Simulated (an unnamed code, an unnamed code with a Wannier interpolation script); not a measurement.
# G0W0 band structure of RbCaH3 (Pm-3m)

Aim: the G0W0 bands of RbCaH3 (Pm-3m) along the symmetry lines, with the gap off the mesh.

Program: the unnamed code. Level of theory: LDA, Wannier functions and G0W0, plane waves, PAW. Results are calculated unless marked as measured.

**1. The starting structure**

Symmetry: Pm-3m, No. 221, cubic system. The conventional cell has a = 4.547 Å, b = 4.547 Å, c = 4.547 Å, α = 90.00°, β = 90.00°, γ = 90.00°. Nearest to Rb lie 12 H at 3.22 Å. Nearest to Ca lie 6 H at 2.27 Å. Nearest to H lie 2 Ca at 2.27 Å and 8 H at 3.22 Å and 4 Rb at 3.22 Å. Farther neighbours are not listed.

The cell and positions come from the Crystallography Open Database and are kept as given unless a step says otherwise. The default PAW set here is soft_2. Its files were made with PBE.

**2. LDA bands**

The cheap functional maps the bands first; the places of the edges decide which points the dearer methods must see.

This step: DFT, LDA, plane waves, PAW.

Contents of input.yaml:

```yaml
crystal:
  lattice:
    - [4.547, 0.0, 0.0]
    - [0.0, 4.547, 0.0]
    - [0.0, 0.0, 4.547]
  atoms:
    - { symbol: Rb, position: [0.0, 0.0, 0.0] }
    - { symbol: Ca, position: [0.5, 0.5, 0.5] }
    - { symbol: H, position: [0.0, 0.5, 0.5] }
    - { symbol: H, position: [0.5, 0.0, 0.5] }
    - { symbol: H, position: [0.5, 0.5, 0.0] }
kpoints:
  mp_grid: { grid: [4, 4, 4] }
  band_path:
    path:
      - [[0.0, 0.0, 0.0], [0.0, 0.5, 0.0], [0.5, 0.5, 0.0], [0.0, 0.0, 0.0], [0.5, 0.5, 0.5], [0.0, 0.5, 0.0]]
      - [[0.5, 0.5, 0.5], [0.5, 0.5, 0.0]]
    npoints: 10
hamiltonian:
  xc: lda
scf:
  occupations: { method: fermi_dirac, width: 0.02 }
  n_extra_bands: 50
output:
  eigenvalues: true
  fatbands: true
  write_density: true
  write_potential: true
  elf: true
  volumetric_format: npy
```

The run is started by

```
$ dft run input.yaml --threads 4 --pin off --max-ram 18432MiB --backend cpu --events-out ev --progress --plain --runs-dir out
```

Numbers of over 12 decimals in the logs are rounded to 6 here.

The program printed:

```text
scf.n_extra_bands = 50 over 11 filled bands (N_el = 22.0): the run solves 61 bands
Engine: dft, aarch64-unknown-linux-gnu
Pseudopotentials: kind: paw
Pseudopotential: Rb, paw, valence charge 9, recommended cutoff 420 eV (normal), Rb.paw
Pseudopotential: Ca, paw, valence charge 10, recommended cutoff 420 eV (normal), Ca.paw
Pseudopotential: H, paw, valence charge 1, recommended cutoff 420 eV (normal), H.paw
Functional definition: SPW92
  exchange = slater_x
  correlation = pw_c
Crystal: 5 atoms, lattice volume = 94.010 Å³
Basis set: ecut = 420 eV, 1839 PW (Γ)
Bands: 61, of which v1, the nominal top of the filled ones, is band 11 counted from 1 (10 counted from 0)
Symmetry: 48 space group operations
Space group: Pm-3m (ITA 221), of the structure as read, at distance tolerance 4.5e-5 Å
k-points: 10 of 64
Non-local potential: Rb, projectors of the file, l = 0: 3, l = 1: 2, l = 2: 2
Non-local potential: Ca, projectors of the file, l = 0: 3, l = 1: 2, l = 2: 2
Non-local potential: H, projectors of the file, l = 0: 2, l = 1: 1
PAW form: soft (Blöchl's): semilocal exchange-correlation on the pseudo side does not see the compensation charge
PAW frozen core: Rb, regenerated for the run's functional, and the local potential with it (the file was generated under x = pbe(κ = 0.804, μ = 0.219515), c = pbe(β = 0.066725))
PAW frozen core: Ca, regenerated for the run's functional, and the local potential with it (the file was generated under x = pbe(κ = 0.804, μ = 0.219515), c = pbe(β = 0.066725))
PAW one-centre angular grid: Rb, 110 points (default); XC on 64 Gauss nodes
PAW one-centre angular grid: Ca, 110 points (default); XC on 64 Gauss nodes
PAW one-centre angular grid: H, 110 points (default); XC on 64 Gauss nodes
Initial density: superposition of atomic densities (neutral atoms: chi_scale 0, normalization atom), corrected by the library's trained network
Initial wavefunctions: pseudopotential atomic-orbital guess
Functional: x = slater, c = lda
SCF iter   1: F=—  HF=-4992.321578 eV  |F-HF|=—  |Δ(HF+E_count)|=         —  Δρ=1.08e-2  dr2=9.77e-2  ethr=1.77e-3  ⟨swp⟩=6.1  Hψ=3284  notcnv=0  defer=180
preconditioner: auto → Resta (q_TF=auto, 2.142 Å⁻¹)  ε∞=1.3  [insulator: Δε(μ)=2.760 eV  Ē_g=24.219 eV  σ=0.020 eV  W_gap=1.00  n_scr=18 (ndim 8)  ℏωp=13.3 eV  f_vac=0.000  D(μ)=0.00/eV (n_scr^D=0)  ε∞_Penn≈1.3]
SCF iter   2: F=—  HF=-4992.289911 eV  |F-HF|=—  |Δ(HF+E_count)|=   3.17e-2  Δρ=3.25e-3  dr2=8.20e-3  ethr=4.44e-4  ⟨swp⟩=1.2  Hψ=712  notcnv=0  defer=345
SCF iter   3: F=—  HF=-4992.287213 eV  |F-HF|=—  |Δ(HF+E_count)|=   2.70e-3  Δρ=4.90e-4  dr2=1.19e-4  ethr=3.73e-5  ⟨swp⟩=2.0  Hψ=274  notcnv=0  defer=427
SCF iter   4: F=—  HF=-4992.287204 eV  |F-HF|=—  |Δ(HF+E_count)|=   9.04e-6  Δρ=8.39e-5  dr2=2.69e-6  ethr=5.41e-7  ⟨swp⟩=2.0  Hψ=281  notcnv=0  defer=427
SCF iter   5: F=—  HF=-4992.287200 eV  |F-HF|=—  |Δ(HF+E_count)|=   4.42e-6  Δρ=8.27e-6  dr2=5.19e-8  ethr=1.22e-8  ⟨swp⟩=2.3  Hψ=233  notcnv=0  defer=427
SCF iter   6: F=-4992.287200 eV  HF=-4992.287200 eV  |F-HF|=8.20e-10  |Δ(HF+E_count)|=   4.07e-9  Δρ=2.18e-6  dr2=2.22e-9  ethr=2.36e-10  ⟨swp⟩=9.9  Hψ=4109  notcnv=0
SCF 1 converged in 6 iterations: F = -4992.287200 eV  dr2 = 2.22e-9
[...]
NSCF: frozen V_eff on 62 k-points
SCF converged after 6 iterations
Free energy (F): -4992.287200 eV
Harris-Foulkes:  -4992.287200 eV  (|F-HF|=8.20e-10)
Internal energy: -4992.287200 eV  (E = F + TS)
E sigma→0 (E₀):  -4992.287200 eV
Fermi energy:    3.290498 eV
--- Per-component energies (eV) ---
  E_band       = -263.941478
  E_kinetic    = 507.690907
  E_local      = -1423.445205  (includes V_loc(G=0)·N_el)
  E_nonlocal   = 247.906663
  E_hartree    = 425.432077
  E_xc         = -289.776018
  E_vxc        = -339.666380  (∫ρ·V_xc dr)
  E_paw        = -3340.979480  (= ΣΔE_a)
  E_vpaw       = -107.288051  (= ΣTr[D̂ρ^β])
  E_aug_tail   = -0.003221  (compensation charges beyond the density's cutoff)
  E_ewald      = -1119.667348
  E_core_change = 0.554425  (= ΣΔE_core)
  E_smearing   = -0.000000  (= −TS)
  E_closure    = -0.000000  (closes the sum)
  Σ components = -4992.287200   (vs F -4992.287200, Δ=0.00e0)
--- Band table (eV; the first three rows and the last of 10) ---
  k-point 0: bands = [... 7 lower, -7.4934, -0.9890, 1.4524, 1.4524, 7.7174, 7.7174, 7.7174, 9.0294, ... 46 higher]
  k-point 1: bands = [... 7 lower, -7.4871, -0.4996, 1.4548, 1.5698, 7.4469, 7.4469, 7.7243, 7.8558, ... 46 higher]
  k-point 2: bands = [... 7 lower, -7.4806, 0.3015, 1.0873, 1.6989, 7.2321, 7.2321, 7.5067, 7.8343, ... 46 higher]
  k-point 9: bands = [... 7 lower, -7.6195, 1.6198, 1.6198, 1.6198, 6.0406, 6.0406, 6.0406, 7.2908, ... 46 higher]
```

It took 4.1 s on 4 threads of Arm Neoverse V1, shared host; peak memory 0.45 GiB.

Reading the cycles: dr2 is the Hartree energy of the density residual (eV), the measure of convergence; HF is the Harris–Foulkes estimate of the energy, which meets the free energy F at convergence.

This step gave:

- filled bands: 11
- gap: 2.933 eV
- valence top at: M
- conduction bottom at: M
- least direct gap: 2.933 eV

The gap is direct, at (0.500, 0.500, 0.000).

Electronic bands along the path, in eV, zero at the top of the highest nominally filled band:

```
    point  band 8  band 9  band 10  band 11  band 12  band 13  band 14  band 15
        Γ   -9.31   -2.81    -0.36    -0.36     5.90     5.90     5.90     7.21
  halfway   -9.30   -2.32    -0.36    -0.25     5.63     5.63     5.91     6.04
        X   -9.30   -1.52    -0.73    -0.12     5.42     5.42     5.69     6.02
  halfway   -9.29   -1.31    -0.41    -0.12     3.84     5.10     5.20     5.78
        M   -9.28   -1.16     0.00     0.00     2.93     4.83     4.83     5.58
  halfway   -9.30   -1.91    -0.28    -0.19     4.40     5.31     5.55     5.74
        Γ   -9.31   -2.81    -0.36    -0.36     5.90     5.90     5.90     7.21
  halfway   -9.38   -1.53    -0.18    -0.18     4.07     4.79     4.79     6.62
        R   -9.44   -0.20    -0.20    -0.20     4.22     4.22     4.22     5.47
  halfway   -9.37   -0.99    -0.25    -0.17     3.86     4.44     4.71     6.02
        X   -9.30   -1.52    -0.73    -0.12     5.42     5.42     5.69     6.02
jump to R   -9.44   -0.20    -0.20    -0.20     4.22     4.22     4.22     5.47
  halfway   -9.36   -0.73    -0.10    -0.10     3.51     4.48     4.48     5.71
        M   -9.28   -1.16     0.00     0.00     2.93     4.83     4.83     5.58
```

The electronic bands as a text plot (rows in eV, shown from -8.0 to 6.3 only):

```
    6.0 |++++++++++++ +++  ++++++++++       +    +++++++++ ++++++
    5.4 |   ++++++++ +++++++++++    +++      ++++     +++++   +++
    4.8 |         + +++++++   +      ++++++        +++++      +++
    4.2 |          +       +++         ++  ++++++++++++   ++++
    3.6 |           +     +              +++      +++       ++
    3.0 |            +++++                                    +++
    2.4 |
    1.8 |
    1.2 |
    0.6 |
    0.0 |   *******************        **************************
   -0.6 |************      ************    ***   *** ***** ***
   -1.2 |         *********              **         ****      ***
   -1.8 |     ****         ***         **               **
   -2.3 |  ***                ***   ***
   -2.9 |**                      ***
   -3.5 |
   -4.1 |
   -4.7 |
   -5.3 |
   -5.9 |
   -6.5 |
   -7.1 |
   -7.7 |
         Γ      X      M          Γ            R        X|R     M
```

Valence density in the ac plane at fractional y = 0.500, with atoms of Ca and H within 0.2 Å of it. It is the smooth field of the valence electrons, not physical close to the nuclei.

Ten steps, logarithmic in the rise over the least value, from '_' (0.0 e/Å³) to '@' (6.5 e/Å³), each cell a mean:
```
______..::--++++==::..______
________..::--==--::..______
________..::::::::....______
..........::--==--::........
--::::..::==**##**==::..::::
++==::::==##%%@@%%**--::--==
**++----++%%@@@@@@##==::==++
++==--::==##@@@@%%**--::--++
----::::--++##%%##==::::::--
::........--==++==::......::
..______..::::--::....____..
________..::----::::..______
________..--==++==::..______
______..::--++**++--..______
```
Columns run along a (4.5 Å), rows up along c (4.5 Å). Atoms in or near the plane, at fractional coordinates: Ca at (0.50, 0.50), H at (0.00, 0.50), H at (0.50, 0.00).

Electrostatic potential energy in the ac plane at fractional y = 0.500, with atoms of Ca and H within 0.2 Å of it. With pseudopotentials it is smooth inside the atoms' cores, unlike the true potential.

Ten even steps from '_' (-48 eV) to '@' (8 eV), each cell a mean:
```
@@@@@@@@@@@@**==%%@@@@@@@@@@
@@@@@@@@@@@@@@@@@@@@@@@@@@@@
@@@@@@@@@@@@@@@@@@@@@@@@@@@@
@@@@@@@@@@%%####%%%%@@@@@@@@
@@@@@@@@%%**====++##%%@@@@@@
##%%@@@@##--____..++%%@@@@%%
..##@@%%**::______==##@@@@==
==%%@@%%##::______==##@@@@**
@@@@@@@@%%++::::--**%%@@@@@@
@@@@@@@@%%%%##**##%%@@@@@@@@
@@@@@@@@@@@@%%%%@@@@@@@@@@@@
@@@@@@@@@@@@@@@@@@@@@@@@@@@@
@@@@@@@@@@@@%%##%%@@@@@@@@@@
@@@@@@@@@@@@==..##@@@@@@@@@@
```
Columns run along a (4.5 Å; values clipped at the 3rd and 97th percentile), rows up along c (4.5 Å). Atoms in or near the plane, at fractional coordinates: Ca at (0.50, 0.50), H at (0.00, 0.50), H at (0.50, 0.00).

**3. Wannier functions (Ca:4s H:1s Rb:5s) on 8×8×8**

Localised functions give a small Hamiltonian that interpolates between mesh points at no cost.

This step: maximally localised Wannier functions, LDA, plane waves, PAW.

input.yaml, the sections that differ from step 2:

```yaml
kpoints:
  mp_grid: { grid: [4, 4, 4] }
scf:
  occupations: { method: fixed }
  n_extra_bands: 50
output:
  wannier:
    kmesh: [8, 8, 8]
    projections:
      - { species: Ca, l: s, shell: 4 }
      - { species: H, l: s, shell: 1 }
      - { species: Rb, l: s, shell: 5 }
    minimise: true
    write_hr: true
    seedname: w
    conv_tol: 1.0e-07
    max_iter: 4000
    disentanglement:
      window: [-1.14, 19.08]
      frozen_window: [-1.14, 5.95]
      conv_tol: 1.0e-08
# crystal, hamiltonian: as in step 2
```

The program printed:

```text
[...]
Crystal: 5 atoms, lattice volume = 94.010 Å³
Basis set: ecut = 420 eV, 1839 PW (Γ)
Bands: 61, of which v1, the nominal top of the filled ones, is band 11 counted from 1 (10 counted from 0)
Symmetry: 48 space group operations
[...]
k-points: 10 of 64
[...]
SCF iter   1: F=—  HF=-4992.321702 eV  |F-HF|=—  |Δ(HF+E_count)|=         —  Δρ=1.08e-2  dr2=9.79e-2  ethr=1.77e-3  ⟨swp⟩=4.8  Hψ=2257  notcnv=0  defer=458
[...]
SCF iter   6: F=-4992.287200 eV  HF=-4992.287200 eV  |F-HF|=7.81e-10  |Δ(HF+E_count)|=   1.97e-9  Δρ=1.81e-6  dr2=1.80e-9  ethr=1.40e-10  ⟨swp⟩=11.5  Hψ=5062  notcnv=0
SCF 1 converged in 6 iterations: F = -4992.287200 eV  dr2 = 1.80e-9
[...]
NSCF: frozen V_eff on 38 k-points
the Wannier pass solved 38 of the 512 points of its mesh, and has the states at the others by symmetry: states obtained by the crystal's operations at points that were solved too leave a residual of 4.33e-13 eV (read by the count's bands and the next), within 5.56e-6 eV
SCF converged after 6 iterations
Free energy (F): -4992.287200 eV
[...]
Internal energy: -4992.287200 eV  (E = F + TS)
E sigma→0 (E₀):  -4992.287200 eV
Fermi energy:    1.816937 eV
[...]
--- Band table (eV; the first three rows and the last of 10) ---
  k-point 0: bands = [... 7 lower, -7.4934, -0.9890, 1.4524, 1.4524, 7.7174, 7.7174, 7.7174, 9.0294, ... 46 higher]
  k-point 1: bands = [... 7 lower, -7.4870, -0.4996, 1.4548, 1.5697, 7.4469, 7.4469, 7.7243, 7.8558, ... 46 higher]
  k-point 2: bands = [... 7 lower, -7.4806, 0.3015, 1.0873, 1.6989, 7.2321, 7.2321, 7.5067, 7.8343, ... 46 higher]
  k-point 9: bands = [... 7 lower, -7.6195, 1.6197, 1.6197, 1.6197, 6.0406, 6.0406, 6.0406, 7.2907, ... 46 higher]
Wannier search: line search 1 of at most 4000: gauge-dependent spread (as the search counts it) 18.2844254 Å², largest recent change 1.6e1 Å² and fall left 8.7e-1 Å² against conv_tol 1.0e-7 Å², 0 stops escaped
```

The job ended after 15 s (4 threads; peak memory 1.2 GiB; 55 s of CPU time).

This step gave:

```
gauge-invariant spread     : 18.32 Å²
diagonal spread            : 0.8399 Å²
off-diagonal spread        : 0.5325 Å²
total spread               : 19.70 Å²
least projectability       : 9.27e-7
localisation steps         : 23
disentanglement steps      : 257
r.m.s. interpolation error : 0.004233 eV
r.m.s. error near the gap  : 0.004394 eV
```

Near the gap the model misses directly solved bands by 4.4 meV r.m.s. and by 29 meV at most in the window tested. This tests the starting bands, not the corrections carried with them.

Wannier functions, by row:

```
function   x (Å)  y (Å)  z (Å)  spread (Å²)  nearest atom  distance (Å)
       1   2.292  6.802  2.273        2.484           Ca2         0.026
       2  -0.001  2.282  2.274        1.882            H3         0.009
       3   2.265  0.001  2.274        1.882            H4         0.009
       4   2.265  2.282      0        2.014            H5         0.012
       5  -0.292  0.292      0        11.43           Rb1         0.413
```

Frozen up to 4.13 eV; above it the model need not follow the bands. Electronic bands along the path, in eV, zero at the valence-band top:

```
    point  band 9  band 10  band 11  band 12  band 13
        Γ   -2.81    -0.36    -0.36     6.34     8.66
  halfway   -2.32    -0.36    -0.25     6.11     7.20
        X   -1.52    -0.73    -0.12     5.83     6.49
  halfway   -1.31    -0.41    -0.12     3.84     8.14
        M   -1.16     0.00     0.00     2.93     9.18
  halfway   -1.91    -0.28    -0.19     4.50     7.67
        Γ   -2.81    -0.36    -0.36     6.34     8.66
  halfway   -1.53    -0.18    -0.18     4.07     6.01
        R   -0.20    -0.20    -0.20     4.27     4.29
  halfway   -0.99    -0.25    -0.17     3.86     5.58
        X   -1.52    -0.73    -0.12     5.83     6.49
jump to R   -0.20    -0.20    -0.20     4.27     4.29
  halfway   -0.73    -0.10    -0.10     3.51     7.65
        M   -1.16     0.00     0.00     2.93     9.18
```

The same for Kohn-Sham, solved directly:

```
point  band 9  band 10  band 11  band 12  band 13
    Γ   -2.81    -0.36    -0.36     5.90     5.90
    X   -1.52    -0.73    -0.12     5.42     5.42
    M   -1.16     0.00     0.00     2.93     4.83
    Γ   -2.81    -0.36    -0.36     5.90     5.90
    R   -0.20    -0.20    -0.20     4.22     4.22
    X   -1.52    -0.73    -0.12     5.42     5.42
    R   -0.20    -0.20    -0.20     4.22     4.22
    M   -1.16     0.00     0.00     2.93     4.83
```

The first set of electronic bands as a text plot (rows in eV, shown from -2.8 to 4.3 only):

```
    4.1 |          +                    +    +++++   +    +
    3.8 |                  ++            ++++     +++      +
    3.5 |           +     +                                 ++
    3.3 |            +   +                                    +
    3.0 |             +++                                      ++
    2.7 |
    2.4 |
    2.1 |
    1.8 |
    1.5 |
    1.2 |
    0.9 |
    0.6 |
    0.3 |
    0.0 |      **************                         ****  *****
   -0.3 |******     **   *****************************    **
   -0.6 |     ******                        *     *   ****  **
   -0.9 |                                  *       **         *
   -1.2 |           ******               **          **        **
   -1.5 |      *****      ***           *              ***
   -1.8 |                    *
   -2.1 |    **               *        *
   -2.4 |   *                  *     **
   -2.7 |***                    *****
         Γ      X      M          Γ            R        X|R     M
```

(Continued in part 2 of 2.)

[Paths, hosts, dates, memory and timing lines, banners, echoed tables and standing remarks are left out of the program output.]

[Logs are printed without paths, hosts, clocks, repeated set-up lines and the standing remarks that a program may print on its own settings, such as how far it seeks lower states.]

[Runs of the session that timed out or met a known fault of the program may be left out.]

[Hosts, paths, dates, database ids (printed as entryN), source tags and the programs' standing remarks are cut or masked in the printed files.]
